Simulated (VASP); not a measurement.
# Splitting of the valence top of cubic boron nitride under biaxial (111) strain

Cubic boron nitride has an indirect gap with its valence top at Γ, where three p-like states meet. A film strained in its (111) plane separates them. The state left on top sets the direction dependence of the hole mass and the polarisation of direct optical transitions from the valence top at Γ. We find the shear deformation potential $d$ from two computed strain states at 1 % and ask how the levels split, and in what order, at 2 % in-plane stretch.

## The strain law

To first order in strain, and with coupling to other bands left out, symmetry fixes the Hamiltonian of Pikus and Bir for the three orbital states $p_x,p_y,p_z$. Apart from a common shift, its elements are

$$H_{xx}=b(2\varepsilon_{xx}-\varepsilon_{yy}-\varepsilon_{zz}),\qquad H_{xy}=\sqrt3\,d\,\varepsilon_{xy},$$

and their cyclic partners. Spin-orbit coupling is omitted; for these light elements it is small against the shear energies below, though not at very small strain.

Let the strain be $\varepsilon_\parallel$ in the (111) plane and $\varepsilon_\perp$ along its normal, with $\delta=\varepsilon_\perp-\varepsilon_\parallel$. On the cubic axes the three diagonal strains are then equal, so $b$ drops out, and every off-diagonal strain is $\delta/3$. All off-diagonal elements of $H$ equal $d\delta/\sqrt3$. The p state along [111] therefore moves by

$$\delta E=\frac{2}{\sqrt3}\,d\,\delta,$$

and the two states across the axis move by $h=-\delta E/2$, all measured from the mean of the three levels.

## The potential from two rows

The fitted rows have opposite in-plane strains. Their levels were computed with r2SCAN on cells and atoms relaxed with LDA, so the shift of the two sublattices against each other along [111] is part of $d$.

Biaxial (111) rows: depth of the second and third valence levels at Γ below the top; δ = ε⊥ − ε∥ (computed: VASP 6.6.1, plane waves and PAW, r2SCAN, no spin-orbit coupling, on cells and atoms relaxed with LDA; strains from the relaxation):

| ε∥ (%) | ε⊥ (%) | δ (%) | v₂ (eV) | v₃ (eV) |
| --- | --- | --- | --- | --- |
| −1.0 | 0.170 | 1.170 | 0.0000 | 0.0868 |
| 1.0 | −0.161 | −1.161 | 0.0634 | 0.0634 |

The case to be predicted has these strains and this stress:

| quantity | symbol | value | unit | origin |
| --- | --- | --- | --- | --- |
| strain along the normal [111] of the case to be predicted | $\varepsilon_\perp^*$ | −0.3240 | % | computed [1] |
| imposed in-plane strain of the case to be predicted | $\varepsilon_\parallel^*$ | 2 | % | imposed in the run |
| mean in-plane stress, tension positive | $\sigma^*$ | 20.2 | GPa | computed [1] |

[1] Computed: VASP 6.6.1, plane waves and PAW, LDA, atoms relaxed at each strain.

With depths $v_2,v_3$ counted from the top level, the mean lies $(v_2+v_3)/3$ below the top. In the compressed row the pair is the top level:

$$h^{(c)}_{111}=\frac{0+0.0868}{3}=0.02893\ \text{eV}.$$

In the stretched row the pair lies below the single state:

$$h^{(t)}_{111}=\frac{0.0634+0.0634}{3}-0.0634=-0.02113\ \text{eV}.$$

Since $h=-d\delta/\sqrt3$, the difference of the rows gives

$$d=-\sqrt3\,\frac{0.02893-(-0.02113)}{[1.170-(-1.161)]/100}=-\sqrt3\,\frac{0.05006}{2.331/100}=-3.720\ \text{eV}.$$

Because the two values of $\delta$ are nearly equal and opposite, a term in $\delta^2$ almost cancels from this slope.

## First-order prediction at 2 %

The shear measure and shear energy are

$$\delta^*=-0.3240-2.000=-2.324\ \%,$$

$$\delta E^*=\frac{2}{\sqrt3}(-3.720)\frac{-2.324}{100}=0.09983\ \text{eV}.$$

The axial state therefore rises to $E_{p\parallel}=0.09983$ eV, and the pair falls to $E_{p\perp}=-0.09983/2=-0.04992$ eV. The single p state along [111] is on top, with both other levels at the depth

$$v^*=|-0.04992-0.09983|=0.1497\ \text{eV}.$$

Per unit of in-plane stress the shear energy is

$$\frac{\delta E^*}{\sigma^*}=\frac{1000\times0.09983}{20.2}=4.94\ \text{meV/GPa}.$$

## The second-order term

If the first-order law were exact, $h/\delta$ would be the same in both rows. Instead,

$$r_c=\frac{0.02893}{1.170}=0.02473,\qquad r_t=\frac{-0.02113}{-1.161}=0.01820\ \text{eV per \%}.$$

The compressed row gives a ratio larger by about a third. If $h=A\delta+B\delta^2$, then $h/\delta$ is a straight line in $\delta$, and the two rows fix it. Carried to $\delta^*$, it gives

$$\delta E^{*(2)}=-2\delta^*\left[r_t+(r_c-r_t)\frac{\delta^*-\delta_t}{\delta_c-\delta_t}\right]$$

$$=-2(-2.324)\left[0.01820+0.006530\,\frac{-1.163}{2.331}\right]=0.06945\ \text{eV}.$$

The distance between the single and double levels is three halves of this:

$$v_3^{*(2)}=1.5\times0.06945=0.1042\ \text{eV}.$$

| step | symbol | value | unit |
| --- | --- | --- | --- |
| level of the two in-plane p states above the mean of the three levels, compressed (111) row (it is the top level) | $h^{(c)}_{111}$ | 0.02893 | eV |
| the same, stretched (111) row (it is the second level) | $h^{(t)}_{111}$ | −0.02113 | eV |
| shear deformation potential d | $d$ | −3.720 | eV |
| shear measure of the case to be predicted | $\delta^*$ | −2.324 | % |
| shear energy | $\delta E^*$ | 0.09983 | eV |
| level of the two p states across the axis, from the mean | $E_{p\perp}$ | −0.04992 | eV |
| level of the p state along the axis | $E_{p\parallel}$ | 0.09983 | eV |
| splitting between the single and the double level | $v^*$ | 0.1497 | eV |
| h less its unstrained value, over δ, compressed row | $r_c$ | 0.02473 | eV per % |
| the same, stretched row | $r_t$ | 0.01820 | eV per % |
| shear energy with this ratio carried linearly to δ* | $\delta E^{*(2)}$ | 0.06945 | eV |
| depth of the third level with the second-order term | $v_3^{*(2)}$ | 0.1042 | eV |
| shear energy for each GPa of stress | $\delta E^*/\sigma^*$ | 4.94 | meV/GPa |

## Comparison and limits

The reference is a full r2SCAN calculation of the 2 % case, whose levels did not enter the fit.

| quantity | model | reference value | unit | model less reference |
| --- | --- | --- | --- | --- |
| splitting of the valence top | 0.1497 | 0.1077 (a) | eV | +0.0420 (+39 %) |
| depth of the third level, with the second-order term | 0.1042 | 0.1077 (a) | eV | −0.0035 (−3.2 %) |

(a) Full calculation of the withheld case: VASP 6.6.1, plane waves and PAW, r2SCAN, no spin-orbit coupling, on cells and atoms relaxed with LDA.

The first-order law overshoots by 0.0420 eV. The second-order term lowers the estimate by 0.0455 eV, which has the right sign and nearly the right size; it is the main cause of the miss. At twice the fitted strain this term is about four times as large, while the linear one only doubles. The remaining −0.0035 eV exceeds the rounding of the levels and may come from third-order terms, which two rows cannot separate from the linear one. The series also has runs at ±0.5, ±1.5 and −2 %, not used here, that could test this.

The origin of the second-order term is less certain. In-plane stretch enlarges the volume while it shears the crystal, so a dependence of $d$ on volume would appear as a term in $\delta^2$. So would strain-induced mixing with other bands, or a nonlinear sublattice shift. A shear at constant volume would remove the first and leave the other two.

The value of $d$ thus remains useful as a small-strain slope, but the linear law should not be carried to 2 % in this crystal. The stress coefficient has the same relative excess as the linear splitting.

Estimate and reference share the functional, the LDA cells and the LDA-type PAW data sets, so the comparison tests the strain law and not the accuracy of $d$ for real crystals. Any relative error in $d$ passes unchanged into the linear splitting.

For 2 % stretch, then, the axial p state is on top and the pair lies about 0.10 eV below it once the second-order term is included. In-plane compression reverses the order.

## A neighbouring quantity

Biaxial strain in the (001) plane gives the tetragonal potential $b$ in the same way, with $\delta E=2b\delta$. Symmetry forbids a sublattice shift in that case. A similar difference between its compressed and stretched rows would show that such a shift is not needed to produce a strong second-order term.

Measured cost of this study's runs, whether or not they are used above (VASP, BN, 2 atoms, cutoff 600 eV), on shared hosts:

| run | level | k-mesh | hardware | runs | wall time |
| --- | --- | --- | --- | --- | --- |
| cell relaxation | LDA | 14×14×14 | 8 MPI ranks of Intel Xeon 6975P-C (Granite Rapids) | 2 | 1.6 to 3 s each |
| relaxation of atoms | LDA | 14×14×14 | 2 MPI ranks of Intel Xeon 6975P-C (Granite Rapids) | 25 | 4 to 12 s each |
| SCF and bands | r2SCAN | 11×11×11 | 2 MPI ranks of Intel Xeon 6975P-C (Granite Rapids) | 9 | 16 to 17 s each |
